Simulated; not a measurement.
# CeO2 (Fm-3m): how robust is the cRPA U?

Aim: hold the target of a cRPA run on CeO2 (Fm-3m) and move one thing at a time.

Calculated with an electronic-structure code; constrained RPA on PBE, plane waves, PAW.

### 1. Set-up

The structure is cubic, space group Fm-3m (No. 225). Conventional cell: a = 5.407 Å, b = 5.407 Å, c = 5.407 Å, α = 90.00°, β = 90.00°, γ = 90.00°. Ce has 8 O at 2.34 Å nearest. Nearest to O lie 4 Ce at 2.34 Å. Farther neighbours and most contacts between anions are not listed.

Structure file:

```cif
data_structure
_symmetry_space_group_name_H-M 'P 1'
_symmetry_Int_Tables_number 1
_cell_length_a 3.8235
_cell_length_b 3.8235
_cell_length_c 3.8235
_cell_angle_alpha 60.000
_cell_angle_beta 60.000
_cell_angle_gamma 60.000
_cell_volume 39.53
loop_
_atom_site_label
_atom_site_type_symbol
_atom_site_fract_x
_atom_site_fract_y
_atom_site_fract_z
_atom_site_occupancy
Ce1 Ce 0.00000 0.00000 0.00000 1
O2 O 0.25000 0.25000 0.25000 1
O3 O 0.75000 0.75000 0.75000 1
```

The cell and positions come from the Crystallography Open Database and are kept as given unless a step says otherwise. The program's search for lower electronic states was switched off, so nothing shows that the state found is the lowest. Spin-orbit coupling is left out unless a step names it. The default PAW set here is soft_2. Its files were made with PBE.

### 2. Base: Ce f, bands c1 to c7, 6×6×6 mesh, medium accuracy

Constrained RPA screens the interaction with every transition except those inside the target bands, which a later many-body model would treat itself.

Input file input.yaml:

```yaml
crystal:
  lattice:
    - [-2.70365, -2.70365, 0.0]
    - [-2.70365, 0.0, -2.70365]
    - [0.0, -2.70365, -2.70365]
  atoms:
    - { symbol: Ce, position: [0.0, 0.0, 0.0] }
    - { symbol: O, position: [0.25, 0.25, 0.25] }
    - { symbol: O, position: [0.75, 0.75, 0.75] }
kpoints:
  mp_grid: { grid: [12, 12, 12] }
hamiltonian:
  xc: pbe
scf:
  occupations: { method: gaussian, width: 0.08 }
  n_extra_bands: 21
  max_iter: 150
  lower_state_search: "off"
output:
  crpa:
    kmesh: [6, 6, 6]
    target_bands: [c1, c7]
    projections: [{ species: Ce, l: f, shell: 4 }]
  local_orbitals:
    kmesh: [6, 6, 6]
    orbitals: [{ species: Ce, l: f, shell: 4 }]
    window: { bands: [c1, c7] }
    seedname: lo
```

Launch:

```console
dft run input.yaml --threads 4 --pin off --max-ram 14745MiB --backend cpu --events-out ev --progress --plain --runs-dir out
```

Numbers of over 12 decimals in the logs are rounded to 6 here.

Log:

```text
Ce: projections on atomic orbitals take those of the free atom [Kr 4d10] 4f1 5s2 5p6 5d1 6s2, of charge +0.00 (hamiltonian.pseudopotentials.projection_atoms); the dataset's partial waves leave at most 1.4e-5 of an orbital's norm unspanned inside its sphere
scf.n_extra_bands = 21 over 12 filled bands (N_el = 24.0): the run solves 33 bands
Engine: dft, aarch64-unknown-linux-gnu
Pseudopotentials: kind: paw
Pseudopotential: Ce, paw, valence charge 12, recommended cutoff 420 eV (normal), Ce.paw
Pseudopotential: O, paw, valence charge 6, recommended cutoff 420 eV (normal), O.paw
Functional definition: PBE
  parameter kappa = 0.804
  parameter beta = 0.066725
  exchange = pbe_x(kappa = kappa, mu = beta*pi^2/3)
  correlation = pbe_c(beta = beta)
Crystal: 3 atoms, lattice volume = 39.526 Å³
Basis set: ecut = 420 eV, 749 PW (Γ)
Bands: 33, of which v1, the nominal top of the filled ones, is band 12 counted from 1 (11 counted from 0)
Symmetry: 48 space group operations
Space group: Fm-3m (ITA 225), of the structure as read, at distance tolerance 3.4e-5 Å
k-points: 72 of 1728
Non-local potential: Ce, projectors of the file, l = 0: 3, l = 1: 2, l = 2: 2, l = 3: 3
Non-local potential: O, projectors of the file, l = 0: 2, l = 1: 2, l = 2: 1
PAW form: soft (Blöchl's): semilocal exchange-correlation on the pseudo side does not see the compensation charge
PAW one-centre angular grid: Ce, 590 points (default); XC on 64 Gauss nodes
PAW one-centre angular grid: O, 110 points (default); XC on 64 Gauss nodes
Initial density: superposition of atomic densities (neutral atoms: chi_scale 0, normalization atom), corrected by the library's trained network
Initial wavefunctions: pseudopotential atomic-orbital guess
Functional: x = pbe(κ = 0.804, μ = 0.219515), c = pbe(β = 0.066725)
SCF iter   1: F=—  HF=-7715.800774 eV  |F-HF|=—  |Δ(HF+E_count)|=         —  Δρ=4.33e-3  dr2=4.37e-3  ethr=1.77e-3  ⟨swp⟩=5.2  Hψ=11578  notcnv=0  defer=385
preconditioner: auto → none  [insulator: Δε(μ)=2.019 eV  Ē_g=19.372 eV  σ=0.080 eV  W_gap=1.00  n_scr=14 (ndim 8)  ℏωp=27.7 eV  f_vac=0.032  D(μ)=0.00/eV (n_scr^D=0)  ε∞_Penn≈3.0]
SCF iter   2: F=—  HF=-7715.804917 eV  |F-HF|=—  |Δ(HF+E_count)|=   4.14e-3  Δρ=7.22e-3  dr2=2.25e-2  ethr=1.82e-5  ⟨swp⟩=2.9  Hψ=4280  notcnv=0  defer=539
SCF iter   3: F=—  HF=-7715.805425 eV  |F-HF|=—  |Δ(HF+E_count)|=   5.08e-4  Δρ=6.81e-3  dr2=2.03e-2  ethr=1.82e-5  ⟨swp⟩=2.0  Hψ=2736  notcnv=0  defer=539
SCF iter   4: F=—  HF=-7715.803699 eV  |F-HF|=—  |Δ(HF+E_count)|=   1.73e-3  Δρ=2.31e-3  dr2=2.18e-3  ethr=1.82e-5  ⟨swp⟩=2.8  Hψ=2408  notcnv=0  defer=539
SCF iter   5: F=—  HF=-7715.803798 eV  |F-HF|=—  |Δ(HF+E_count)|=   9.88e-5  Δρ=2.55e-4  dr2=2.64e-5  ethr=9.09e-6  ⟨swp⟩=1.0  Hψ=1368  notcnv=0  defer=539
[...]
cRPA screening: q 1/216
cRPA screening: q 2/216
cRPA screening: q 10/216 (q-point 3)
cRPA screening: q 18/216 (q-point 4)
cRPA screening: q 22/216 (q-point 8)
cRPA screening: q 28/216 (q-point 9)
cRPA screening: q 52/216 (q-point 10)
cRPA screening: q 76/216 (q-point 11)
cRPA screening: q 100/216 (q-point 12)
cRPA screening: q 112/216 (q-point 15)
cRPA screening: q 118/216 (q-point 16)
cRPA screening: q 142/216 (q-point 17)
cRPA screening: q 154/216 (q-point 22)
cRPA screening: q 157/216 (q-point 52)
cRPA screening: q 181/216 (q-point 53)
cRPA screening: q 205/216 (q-point 59)
SCF converged after 7 iterations
Free energy (F): -7715.803809 eV
Harris-Foulkes:  -7715.803809 eV  (|F-HF|=1.72e-9)
Internal energy: -7715.803809 eV  (E = F + TS)
E sigma→0 (E₀):  -7715.803809 eV
Fermi energy:    12.237460 eV
--- Per-component energies (eV) ---
  E_band       = 32.012313
  E_kinetic    = 740.507937
  E_local      = -918.589266  (includes V_loc(G=0)·N_el)
  E_nonlocal   = 31.558831
  E_hartree    = 327.461140
  E_xc         = -380.206450
  E_vxc        = -448.057355  (∫ρ·V_xc dr)
  E_paw        = -5785.925017  (= ΣΔE_a)
  E_vpaw       = -28.332907  (= ΣTr[D̂ρ^β])
  E_aug_tail   = 0.004861  (compensation charges beyond the density's cutoff)
  E_ewald      = -1730.615845
  E_smearing   = -0.000000  (= −TS)
  E_closure    = -0.000000  (closes the sum)
  Σ components = -7715.803809   (vs F -7715.803809, Δ=0.00e0)
--- Band table (eV; the first three rows and the last of 72) ---
  k-point 0: bands = [... 8 lower, 7.3436, 10.6193, 10.6193, 10.6193, 13.5626, 13.5626, 13.5626, 13.8152, ... 17 higher]
  k-point 1: bands = [... 8 lower, 7.5252, 10.5529, 10.5925, 10.5925, 13.5560, 13.5560, 13.5633, 13.8241, ... 17 higher]
  k-point 2: bands = [... 8 lower, 8.0175, 10.3931, 10.5258, 10.5258, 13.5337, 13.5337, 13.5650, 13.8465, ... 17 higher]
  k-point 71: bands = [... 8 lower, 10.1741, 10.1741, 10.4963, 10.5547, 13.3031, 13.4266, 13.4266, 13.6735, ... 17 higher]
--- cRPA (band scheme, projected local orbitals): target bands 13..19 (1-based), 7 Wannier function(s), 6×6×6 mesh, 38 bands' worth read of 43 solved, ecut_chi 136.0 eV, v(q+G=0) probe_charge, pair densities all_electron ---
  bands read: the sum over 38 bands ends inside a degenerate multiplet in 11 slots, whose members it reads at an even weight; the widest, k=0: bands 38 to 40 (counted from 1) at 1/3 each
  χ-basis size per q: N_G = 136..150
  window electrons = 0.0000, filled by tetrahedron_uncorrected; constrained ε̄⁻¹(q = 0, 0) head = 0.133809; min gauge Gram eig = 0.7398
  Kanamori averages over each shell's own Wannier functions (sites counted from 0, functions from 1):
    Site 0, 4F, 7 of 7 f orbitals (Wannier functions 1, 2, 3, 4, 5, 6, 7; wannier90's mr 1, 2, 3, 4, 5, 6, 7):
      screened: U = 3.5487 eV, U' = 2.5504 eV, J = 0.4684 eV
      screened f-shell averages: U_bar = F0 = 2.6930 eV, J_bar = 0.6110 eV
      screened, to within: U = 9.8e-3 eV, U' = 9.8e-3 eV, J = 9.8e-4 eV
      screened f-shell averages, to within: U_bar = 8.1e-3 eV, J_bar = 1.3e-3 eV
      bare: V = 23.3141 eV, V' = 21.9537 eV, J = 0.6283 eV
      bare f-shell averages: V_bar = F0 = 22.1480 eV, J_bar = 0.8227 eV
  Hermiticity witness max|P − P†| over intra, direct and exchange elements: 1.78e-14 eV (screened), 1.07e-14 eV (bare)
  Reality witness max|Im| over intra, direct and exchange elements: 1.56e-18 eV (screened), 6.89e-19 eV (bare)
```

Run time: 5.5 min. Hardware: 4 threads of Arm Neoverse V1, shared host; peak memory 0.69 GiB.

This step gave:

```yaml
u: 3.549 eV
u_prime_inter_orbital: 2.550 eV
j: 0.4684 eV
bare_v: 23.31 eV
bare_j: 0.6283 eV
stated_bound_on_u: 0.009795 eV
u_over_bare_v: 0.1522
electrons_in_the_window: 0
head_of_the_constrained_inverse_dielectric_matrix: 0.1338
least_eigenvalue_of_the_projection_s_overlap: 0.7398
target_functions: 7
bands_in_the_sums: 38
r_m_s_miss_of_the_model_bands: 0.001071 eV
width_of_the_target_bands: 1.271 eV
weight_of_the_projected_orbitals_in_the_window: 0.9205
```

On the Ce f shell, screening brings the on-site interaction from 23.3 eV down to U = 3.55 eV.

### 3. Changed: 4×4×4 mesh

input.yaml, the sections that differ from step 2:

```yaml
output:
  crpa:
    kmesh: [4, 4, 4]
    target_bands: [c1, c7]
    projections: [{ species: Ce, l: f, shell: 4 }]
# crystal, kpoints, hamiltonian, scf: as in step 2
```

Log:

```text
[...]
Crystal: 3 atoms, lattice volume = 39.526 Å³
Basis set: ecut = 420 eV, 749 PW (Γ)
Bands: 33, of which v1, the nominal top of the filled ones, is band 12 counted from 1 (11 counted from 0)
Symmetry: 48 space group operations
[...]
k-points: 72 of 1728
[...]
SCF iter   1: F=—  HF=-7715.800774 eV  |F-HF|=—  |Δ(HF+E_count)|=         —  Δρ=4.33e-3  dr2=4.37e-3  ethr=1.77e-3  ⟨swp⟩=5.2  Hψ=11578  notcnv=0  defer=385
[...]
SCF iter   7: F=-7715.803809 eV  HF=-7715.803809 eV  |F-HF|=1.72e-9  |Δ(HF+E_count)|=   3.79e-7  Δρ=6.18e-6  dr2=2.15e-8  ethr=4.17e-10  ⟨swp⟩=8.0  Hψ=12685  notcnv=0
SCF 1 converged in 7 iterations: F = -7715.803809 eV  dr2 = 2.15e-8
[...]
NSCF: frozen V_eff on 8 k-points
[...]
cRPA screening: q 1/64
cRPA screening: q 2/64
cRPA screening: q 10/64 (q-point 3)
cRPA screening: q 14/64 (q-point 6)
cRPA screening: q 20/64 (q-point 7)
cRPA screening: q 44/64 (q-point 8)
cRPA screening: q 56/64 (q-point 11)
cRPA screening: q 59/64 (q-point 28)
SCF converged after 7 iterations
Free energy (F): -7715.803809 eV
[...]
Internal energy: -7715.803809 eV  (E = F + TS)
E sigma→0 (E₀):  -7715.803809 eV
Fermi energy:    12.237460 eV
[...]
--- Band table (eV; the first three rows and the last of 72) ---
  k-point 0: bands = [... 8 lower, 7.3436, 10.6193, 10.6193, 10.6193, 13.5626, 13.5626, 13.5626, 13.8152, ... 17 higher]
  k-point 1: bands = [... 8 lower, 7.5252, 10.5529, 10.5925, 10.5925, 13.5560, 13.5560, 13.5633, 13.8241, ... 17 higher]
  k-point 2: bands = [... 8 lower, 8.0175, 10.3931, 10.5258, 10.5258, 13.5337, 13.5337, 13.5650, 13.8465, ... 17 higher]
  k-point 71: bands = [... 8 lower, 10.1741, 10.1741, 10.4963, 10.5547, 13.3031, 13.4266, 13.4266, 13.6735, ... 17 higher]
[...]
χ-basis size per q: N_G = 137..150
[...]
screened: U = 3.5629 eV, U' = 2.5647 eV, J = 0.4684 eV
      screened f-shell averages: U_bar = F0 = 2.7073 eV, J_bar = 0.6110 eV
      screened, to within: U = 9.5e-3 eV, U' = 9.5e-3 eV, J = 9.8e-4 eV
      screened f-shell averages, to within: U_bar = 7.8e-3 eV, J_bar = 1.3e-3 eV
      bare: V = 23.3321 eV, V' = 21.9715 eV, J = 0.6284 eV
      bare f-shell averages: V_bar = F0 = 22.1659 eV, J_bar = 0.8228 eV
[...]
```

Run time: 52 s. Hardware: 4 threads; peak memory 0.57 GiB; 3.3 min of CPU time.

This step gave:

```yaml
u: 3.563 eV
u_prime_inter_orbital: 2.565 eV
j: 0.4684 eV
bare_v: 23.33 eV
bare_j: 0.6284 eV
stated_bound_on_u: 0.009455 eV
u_over_bare_v: 0.1527
electrons_in_the_window: 0
head_of_the_constrained_inverse_dielectric_matrix: 0.1338
least_eigenvalue_of_the_projection_s_overlap: 0.7398
target_functions: 7
bands_in_the_sums: 38
width_of_the_target_bands: 1.271 eV
weight_of_the_projected_orbitals_in_the_window: 0.9205
```

On the Ce f shell, screening brings the on-site interaction from 23.3 eV down to U = 3.56 eV.

### 4. Changed: sums over states on smooth products

Changes to input.yaml since step 3:

```diff
@@ -20,4 +20,8 @@
   crpa:
-    kmesh: [4, 4, 4]
+    kmesh: [6, 6, 6]
     target_bands: [c1, c7]
     projections: [{ species: Ce, l: f, shell: 4 }]
+    accuracy: sum_over_states
+    pair_densities: pseudo
+    n_empty_bands: 24
+    ecut_chi: 136
```

Log:

```text
[...]
Crystal: 3 atoms, lattice volume = 39.526 Å³
Basis set: ecut = 420 eV, 749 PW (Γ)
Bands: 33, of which v1, the nominal top of the filled ones, is band 12 counted from 1 (11 counted from 0)
Symmetry: 48 space group operations
[...]
k-points: 72 of 1728
[...]
χ-basis size per q: N_G = 136..150
[...]
U and J over all bands: no bound (output.crpa.accuracy: sum_over_states); those below are of the sums over the bands read on the sphere of ecut_chi alone
[...]
screened: U = 4.0824 eV, U' = 2.8414 eV, J = 0.5769 eV
      screened f-shell averages: U_bar = F0 = 3.0187 eV, J_bar = 0.7542 eV
      bare: V = 23.3141 eV, V' = 21.9537 eV, J = 0.6283 eV
      bare f-shell averages: V_bar = F0 = 22.1480 eV, J_bar = 0.8227 eV
[...]
[key lines of the parts left out:]
SCF converged after 7 iterations
Free energy (F): -7715.803809 eV
Fermi energy:    12.237460 eV
```

The job ended after 8.9 s (4 threads; peak memory 0.49 GiB).

This variant gives U = 4.08 eV against 3.55 eV. It is a finite sum over empty states with no bound on its error and stays out of the table below.

### 5. Changed: accuracy low

Changes to input.yaml since step 4:

```diff
@@ -23,5 +23,2 @@
     projections: [{ species: Ce, l: f, shell: 4 }]
-    accuracy: sum_over_states
-    pair_densities: pseudo
-    n_empty_bands: 24
-    ecut_chi: 136
+    accuracy: low
```

Log:

```text
[...]
Crystal: 3 atoms, lattice volume = 39.526 Å³
Basis set: ecut = 420 eV, 749 PW (Γ)
Bands: 33, of which v1, the nominal top of the filled ones, is band 12 counted from 1 (11 counted from 0)
Symmetry: 48 space group operations
[...]
k-points: 72 of 1728
[...]
χ-basis size per q: N_G = 136..150
[...]
screened: U = 3.5198 eV, U' = 2.5250 eV, J = 0.4673 eV
      screened f-shell averages: U_bar = F0 = 2.6671 eV, J_bar = 0.6094 eV
      screened, to within: U = 1.3e-1 eV, U' = 1.3e-1 eV, J = 1.3e-2 eV
      screened f-shell averages, to within: U_bar = 1.1e-1 eV, J_bar = 1.6e-2 eV
      bare: V = 23.3141 eV, V' = 21.9537 eV, J = 0.6283 eV
      bare f-shell averages: V_bar = F0 = 22.1480 eV, J_bar = 0.8227 eV
[...]
[key lines of the parts left out:]
SCF converged after 7 iterations
Free energy (F): -7715.803809 eV
Fermi energy:    12.237460 eV
```

Wall time 2.8 min (4 threads); peak memory 0.64 GiB.

This step gave:

- U: 3.520 eV
- U prime (inter-orbital): 2.525 eV
- J: 0.4673 eV
- bare V: 23.31 eV
- bare J: 0.6283 eV
- stated bound on U: 0.1292 eV
- U over bare V: 0.1510
- electrons in the window: 0
- head of the constrained inverse dielectric matrix: 0.1338
- least eigenvalue of the projection's overlap: 0.7398
- target functions: 7
- bands in the sums: 38
- width of the target bands: 1.271 eV
- weight of the projected orbitals in the window: 0.9205

On the Ce f shell, screening brings the on-site interaction from 23.3 eV down to U = 3.52 eV.

### 6. Changed: LDA

This step: constrained RPA on LDA, plane waves, PAW.

Changes to input.yaml since step 5:

```diff
@@ -12,3 +12,3 @@
 hamiltonian:
-  xc: pbe
+  xc: lda
 scf:
@@ -23,2 +23 @@
     projections: [{ species: Ce, l: f, shell: 4 }]
-    accuracy: low
```

Log:

```text
[...]
Crystal: 3 atoms, lattice volume = 39.526 Å³
Basis set: ecut = 420 eV, 749 PW (Γ)
Bands: 33, of which v1, the nominal top of the filled ones, is band 12 counted from 1 (11 counted from 0)
Symmetry: 48 space group operations
[...]
k-points: 72 of 1728
[...]
χ-basis size per q: N_G = 136..150
[...]
screened: U = 3.5079 eV, U' = 2.5109 eV, J = 0.4677 eV
      screened f-shell averages: U_bar = F0 = 2.6534 eV, J_bar = 0.6101 eV
      screened, to within: U = 9.8e-3 eV, U' = 9.8e-3 eV, J = 9.7e-4 eV
      screened f-shell averages, to within: U_bar = 8.0e-3 eV, J_bar = 1.3e-3 eV
      bare: V = 23.3061 eV, V' = 21.9465 eV, J = 0.6280 eV
      bare f-shell averages: V_bar = F0 = 22.1408 eV, J_bar = 0.8222 eV
[...]
[key lines of the parts left out:]
SCF converged after 9 iterations
Free energy (F): -7513.657335 eV
Fermi energy:    11.845605 eV
```

Wall time 5.6 min (4 threads); peak memory 0.68 GiB.

Numbers from this step:

| Quantity | Value |
| --- | --- |
| U | 3.508 eV |
| U prime (inter-orbital) | 2.511 eV |
| J | 0.4677 eV |
| bare V | 23.31 eV |
| bare J | 0.6280 eV |
| stated bound on U | 0.009715 eV |
| U over bare V | 0.1505 |
| electrons in the window | 0 |
| head of the constrained inverse dielectric matrix | 0.1306 |
| least eigenvalue of the projection's overlap | 0.7384 |
| target functions | 7 |
| bands in the sums | 38 |
| width of the target bands | 1.289 eV |
| weight of the projected orbitals in the window | 0.9197 |

On the Ce f shell, screening brings the on-site interaction from 23.3 eV down to U = 3.51 eV.

### 7. Changed: volume +6 %

This step: constrained RPA on PBE, plane waves, PAW.

The cell differs from the one that the last finished run ended in (a 3.824 → 3.899 Å, b 3.824 → 3.899 Å, c 3.824 → 3.899 Å).

input.yaml, the sections that differ from step 6:

```yaml
crystal:
  lattice:
    - [-2.7566762073, -2.7566762073, 0.0]
    - [-2.7566762073, 0.0, -2.7566762073]
    - [0.0, -2.7566762073, -2.7566762073]
  atoms:
    - { symbol: Ce, position: [0.0, 0.0, 0.0] }
    - { symbol: O, position: [0.25, 0.25, 0.25] }
    - { symbol: O, position: [0.75, 0.75, 0.75] }
hamiltonian:
  xc: pbe
output:
  crpa:
    kmesh: [6, 6, 6]
    target_bands: [c1, c7]
    projections: [{ species: Ce, l: f, shell: 4 }]
  local_orbitals:
    kmesh: [6, 6, 6]
    orbitals: [{ species: Ce, l: f, shell: 4 }]
    window: { bands: [c1, c7] }
    seedname: lo
# kpoints, scf: as in step 6
```

Log:

```text
[...]
Crystal: 3 atoms, lattice volume = 41.897 Å³
Basis set: ecut = 420 eV, 869 PW (Γ)
Bands: 33, of which v1, the nominal top of the filled ones, is band 12 counted from 1 (11 counted from 0)
Symmetry: 48 space group operations
[...]
k-points: 72 of 1728
[...]
χ-basis size per q: N_G = 142..169
[...]
screened: U = 3.3449 eV, U' = 2.3557 eV, J = 0.4640 eV
      screened f-shell averages: U_bar = F0 = 2.4970 eV, J_bar = 0.6053 eV
      screened, to within: U = 1.1e-2 eV, U' = 1.1e-2 eV, J = 9.8e-4 eV
      screened f-shell averages, to within: U_bar = 8.8e-3 eV, J_bar = 1.3e-3 eV
      bare: V = 23.3142 eV, V' = 21.9508 eV, J = 0.6283 eV
      bare f-shell averages: V_bar = F0 = 22.1456 eV, J_bar = 0.8231 eV
[...]
[key lines of the parts left out:]
SCF converged after 7 iterations
Free energy (F): -7715.810624 eV
Fermi energy:    11.216505 eV
```

It took 3.2 min on 4 threads; peak memory 0.72 GiB; 12 min of CPU time.

This step gave:

* U: 3.345 eV
* U prime (inter-orbital): 2.356 eV
* J: 0.4640 eV
* bare V: 23.31 eV
* bare J: 0.6283 eV
* stated bound on U: 0.01052 eV
* U over bare V: 0.1435
* electrons in the window: 0
* head of the constrained inverse dielectric matrix: 0.1291
* least eigenvalue of the projection's overlap: 0.7304
* target functions: 7
* bands in the sums: 38
* r.m.s. miss of the model bands: 8.94e-4 eV
* width of the target bands: 1.166 eV
* weight of the projected orbitals in the window: 0.9210

On the Ce f shell, screening brings the on-site interaction from 23.3 eV down to U = 3.34 eV.

(Continued in part 2 of 2.)

[Paths, hosts, dates, memory and timing lines, banners, echoed tables and standing remarks are left out of the program output.]

[Logs are printed without paths, hosts, clocks, repeated set-up lines and the standing remarks that a program may print on its own settings, such as how far it seeks lower states.]

[Runs of the session that timed out or met a known fault of the program may be left out.]

[Hosts, paths, dates, database ids (printed as entryN), source tags and the programs' standing remarks are cut or masked in the printed files.]
